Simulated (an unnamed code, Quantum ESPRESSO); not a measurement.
# Quantum ESPRESSO and the unnamed code on the carriers of Ag3SF (invented, antiperovskite type), part 2 of 4

How far can the band-edge numbers of Ag3SF (invented, antiperovskite type) be trusted? Compute them twice, with different programs.

Quantum ESPRESSO 7.5 and the unnamed code; DFT PBEsol, scalar-relativistic, plane waves, GBRV ultrasoft pseudopotentials (the session's first sound run).

So far. Step 2 (Ground state, Quantum ESPRESSO): At this level the gap is 1.63 eV on the k-mesh of the self-consistent run, which can miss the band edges.

## (3) Bands over the whole zone, Quantum ESPRESSO

A mesh of 12×12×12 points at fixed density shows where the extrema lie and feeds the interpolation.

Contents of nscf.in:

```
&control
  verbosity = 'high'
   calculation = 'nscf'
   prefix = 'x'
   outdir = './tmp'
   pseudo_dir = './pseudo'
/
&system
  nbnd = 46
   ibrav = 0
   nat = 5
   ntyp = 3
   ecutwfc = 45.0
   ecutrho = 270.0
   occupations = 'smearing'
   smearing = 'mv'
   degauss = 0.02
/
&electrons
  diago_full_acc = .true.
  diago_thr_init = 1.0d-9
   conv_thr = 1.0d-12
   mixing_beta = 0.7
   electron_maxstep = 100
/
ATOMIC_SPECIES
 F      18.9984  F.upf
 S      32.0600  S.upf
 Ag    107.8682  Ag.upf
CELL_PARAMETERS angstrom
     4.643419278    0.000000000    0.000000000
     0.000000000    4.643419278    0.000000000
     0.000000000    0.000000000    4.643419278
ATOMIC_POSITIONS crystal
 F      0.000000000   0.000000000   0.000000000
 S      0.500000000   0.500000000   0.500000000
 Ag     0.500000000   0.500000000   0.000000000
 Ag     0.500000000   0.000000000   0.500000000
 Ag     0.000000000   0.500000000   0.500000000
K_POINTS automatic
 12 12 12 0 0 0
```

Run with:

```
> OMP_NUM_THREADS=1 mpirun -n 4 pw.x -nk 4 -in nscf.in > nscf.out
```

What it wrote:

```text
[banner, memory and clock lines left out]
Program PWSCF v.7.5

     Atomic positions and unit cell read from directory:
     ./tmp/x.save/

     Message from routine setup:
     using ibrav=0 with symmetry is DISCOURAGED, use correct ibrav instead

     G-vector sticks info

     bravais-lattice index     =            0
     lattice parameter (alat)  =       8.7748  a.u.
     unit-cell volume          =     675.6321 (a.u.)^3
     number of atoms/cell      =            5
     number of atomic types    =            3
     number of electrons       =        70.00
     number of Kohn-Sham states=           46
     kinetic-energy cutoff     =      45.0000  Ry
     charge density cutoff     =     270.0000  Ry
     Exchange-correlation= SLA  PW   PSX  PSC
                           (   1   4  10   8   0   0   0)

     celldm(1)=   8.774791  celldm(2)=   0.000000  celldm(3)=   0.000000
     celldm(4)=   0.000000  celldm(5)=   0.000000  celldm(6)=   0.000000

     crystal axes: (cart. coord. in units of alat)
               a(1) = (   1.000000   0.000000   0.000000 )
               a(2) = (   0.000000   1.000000   0.000000 )
               a(3) = (   0.000000   0.000000   1.000000 )

     reciprocal axes: (cart. coord. in units 2 pi/alat)
               b(1) = (  1.000000  0.000000  0.000000 )
               b(2) = (  0.000000  1.000000  0.000000 )
               b(3) = (  0.000000  0.000000  1.000000 )

     PseudoPot. # 1 for F  read from file:
     ./pseudo/F.upf
     Pseudo is Ultrasoft, Zval =  7.0
     Using radial grid of  799 points,  4 beta functions with:
                l(1) =   0
                l(2) =   0
                l(3) =   1
                l(4) =   1
     Q(r) pseudized with  8 coefficients,  rinner =    0.950   0.950   0.950

     PseudoPot. # 2 for S  read from file:
     ./pseudo/S.upf
     Pseudo is Ultrasoft + core correction, Zval =  6.0
     Using radial grid of  907 points,  6 beta functions with:
                l(1) =   0
                l(2) =   0
                l(3) =   1
                l(4) =   1
                l(5) =   2
                l(6) =   2
     Q(r) pseudized with  8 coefficients,  rinner =    1.300   1.300   1.300
                                                       1.300   1.300

     PseudoPot. # 3 for Ag read from file:
     ./pseudo/Ag.upf
     Pseudo is Ultrasoft + core correction, Zval = 19.0
     Using radial grid of  887 points,  6 beta functions with:
                l(1) =   0
                l(2) =   0
                l(3) =   1
                l(4) =   1
                l(5) =   2
                l(6) =   2
     Q(r) pseudized with  6 coefficients,  rinner =    1.300   1.300   1.300
                                                       1.300   1.300

     atomic species   valence    mass     pseudopotential
     F                 7.00    18.99840     F ( 1.00)
     S                 6.00    32.06000     S ( 1.00)
     Ag               19.00   107.86820     Ag( 1.00)

     48 Sym. Ops., with inversion, found

   Cartesian axes

     site n.     atom                  positions (alat units)
         1        F      tau(   1) = (   0.0000000   0.0000000   0.0000000  )
         2        S      tau(   2) = (   0.5000000   0.5000000   0.5000000  )
         3        Ag     tau(   3) = (   0.5000000   0.5000000   0.0000000  )
         4        Ag     tau(   4) = (   0.5000000   0.0000000   0.5000000  )
         5        Ag     tau(   5) = (   0.0000000   0.5000000   0.5000000  )

   Crystallographic axes

     site n.     atom                  positions (cryst. coord.)
         1        F      tau(   1) = (  0.0000000  0.0000000  0.0000000  )
         2        S      tau(   2) = (  0.5000000  0.5000000  0.5000000  )
         3        Ag     tau(   3) = (  0.5000000  0.5000000  0.0000000  )
         4        Ag     tau(   4) = (  0.5000000  0.0000000  0.5000000  )
         5        Ag     tau(   5) = (  0.0000000  0.5000000  0.5000000  )

     number of k points=    84  Marzari-Vanderbilt smearing, width (Ry)=  0.0200
                       cart. coord. in units 2pi/alat
        k(    1) = (   0.0000000   0.0000000   0.0000000), wk =   0.0011574
        k(    2) = (   0.0000000   0.0000000   0.0833333), wk =   0.0069444
        k(    3) = (   0.0000000   0.0000000   0.1666667), wk =   0.0069444
        k(    4) = (   0.0000000   0.0000000   0.2500000), wk =   0.0069444
        k(    5) = (   0.0000000   0.0000000   0.3333333), wk =   0.0069444
        k(    6) = (   0.0000000   0.0000000   0.4166667), wk =   0.0069444
        [...]

                       cryst. coord.
        k(    1) = (   0.0000000   0.0000000   0.0000000), wk =   0.0011574
        k(    2) = (   0.0000000   0.0000000   0.0833333), wk =   0.0069444
        k(    3) = (   0.0000000   0.0000000   0.1666667), wk =   0.0069444
        k(    4) = (   0.0000000   0.0000000   0.2500000), wk =   0.0069444
        k(    5) = (   0.0000000   0.0000000   0.3333333), wk =   0.0069444
        k(    6) = (   0.0000000   0.0000000   0.4166667), wk =   0.0069444
        [...]

     Dense  grid:    50685 G-vectors     FFT dimensions: (  45,  45,  45)

     Smooth grid:    27609 G-vectors     FFT dimensions: (  40,  40,  40)

     The potential is recalculated from file :
     ./tmp/x.save/charge-density

     Starting wfcs are   47 randomized atomic wfcs

     Band Structure Calculation
     Davidson diagonalization with overlap

     Computing kpt #:     1  of    21 on this pool

     Computing kpt #:     2  of    21 on this pool

     Computing kpt #:     3  of    21 on this pool

     Computing kpt #:     4  of    21 on this pool

     Computing kpt #:     5  of    21 on this pool

     Computing kpt #:     6  of    21 on this pool

     Computing kpt #:     7  of    21 on this pool

     Computing kpt #:     8  of    21 on this pool

     Computing kpt #:     9  of    21 on this pool

     Computing kpt #:    10  of    21 on this pool

     Computing kpt #:    11  of    21 on this pool

     Computing kpt #:    12  of    21 on this pool

     Computing kpt #:    13  of    21 on this pool

     Computing kpt #:    14  of    21 on this pool

     Computing kpt #:    15  of    21 on this pool

     Computing kpt #:    16  of    21 on this pool

     Computing kpt #:    17  of    21 on this pool

     Computing kpt #:    18  of    21 on this pool

     Computing kpt #:    19  of    21 on this pool

     Computing kpt #:    20  of    21 on this pool

     Computing kpt #:    21  of    21 on this pool

     ethr =  1.00E-09,  avg # of iterations = 31.8

     End of band structure calculation

          k = 0.0000 0.0000 0.0000 (  3407 PWs)   bands (ev):

   -82.5468 -82.5443 -82.5443 -46.2637 -46.2637 -46.2637 -45.9789 -45.9789
   -45.9789 -45.9766 -45.9766 -45.9766 -10.9273  -6.2963   3.8470   3.8470
     3.8470   4.3383   4.3383   4.3383   4.5146   4.5146   4.7661   4.7661
     5.0517   5.4166   5.4166   5.4166   5.6761   5.6761   5.6761   5.8580
     7.3088   7.3088   7.3088   9.7714  11.8813  11.8813  15.9186  15.9186
    15.9186  18.1026  18.1026  18.1026  19.5420  19.5420

          k = 0.0000 0.0000 0.0833 (  3435 PWs)   bands (ev):

   -82.5468 -82.5443 -82.5443 -46.2638 -46.2637 -46.2637 -45.9791 -45.9790
   -45.9790 -45.9768 -45.9767 -45.9767 -10.9270  -6.2750   3.7360   3.7806
     3.7806   3.8507   4.3711   4.3711   4.5156   4.7668   4.7841   4.9544
     5.1310   5.4121   5.4143   5.4143   5.6761   5.7296   5.7296   5.8444
     7.3102   7.3196   7.3196   9.8884  11.8978  11.9132  15.8927  15.8927
    15.9188  17.7944  17.7946  17.7946  19.5469  19.9255

          k = 0.0000 0.0000 0.1667 (  3451 PWs)   bands (ev):

   -82.5467 -82.5444 -82.5443 -46.2639 -46.2637 -46.2637 -45.9793 -45.9789
   -45.9789 -45.9769 -45.9769 -45.9768 -10.9261  -6.2156   3.0408   3.6391
     3.6391   3.8609   4.4250   4.4250   4.5181   4.7607   4.8360   5.0478
     5.3998   5.4034   5.4034   5.5141   5.6761   5.8047   5.8786   5.8786
     7.3135   7.3483   7.3483  10.1648  11.9456  12.0555  15.8040  15.8040
    15.9458  17.1568  17.2894  17.2894  19.5608  20.6708

          k = 0.0000 0.0000 0.2500 (  3459 PWs)   bands (ev):

   -82.5465 -82.5446 -82.5443 -46.2639 -46.2637 -46.2637 -45.9794 -45.9788
   -45.9788 -45.9772 -45.9772 -45.9768 -10.9249  -6.1312   2.4087   3.4912
     3.4912   3.8751   4.4625   4.4625   4.5213   4.7384   4.9159   5.1129
     5.3827   5.3851   5.3851   5.6762   5.7418   5.8008   6.0819   6.0819
     7.3163   7.3858   7.3858  10.4127  12.0190  12.4036  15.6310  15.6310
    16.0745  16.5004  16.8916  16.8916  19.5809  21.4963

     [... levels at further points cut ...]
          k =-0.5000-0.5000-0.5000 (  3448 PWs)   bands (ev):

   -82.5451 -82.5451 -82.5451 -46.2879 -46.2518 -46.2518 -45.9876 -45.9876
   -45.9876 -45.9689 -45.9689 -45.9689 -10.9180  -5.1388   0.9886   0.9886
     0.9886   4.7557   4.7557   4.7557   4.7749   4.7749   4.7749   4.8283
     5.5760   5.5760   5.7221   5.7221   5.7221   6.9000   6.9000   6.9000
     8.1135   8.1135   8.1135  11.4747  11.4747  11.4747  15.9645  15.9645
    15.9645  16.9818  17.2399  17.2399  18.4252  20.1764

     the Fermi energy is     9.2514 ev
     (compare with:     9.2201 eV, computed in scf)

     XML data file, pseudopotentials, collected wavefunctions
```

This step gave:

* gap on the band mesh: 1.626 eV

[end of part 2 of 4]

[Launcher and loader lines and one remark on files are left out of these logs.]

[Logs are printed without paths, hosts, clocks, repeated set-up lines and the standing remarks that a program may print on its own settings, such as how far it seeks lower states.]

[Hosts, paths, dates, database ids (printed as entryN), source tags and the programs' standing remarks are cut or masked in the printed files.]
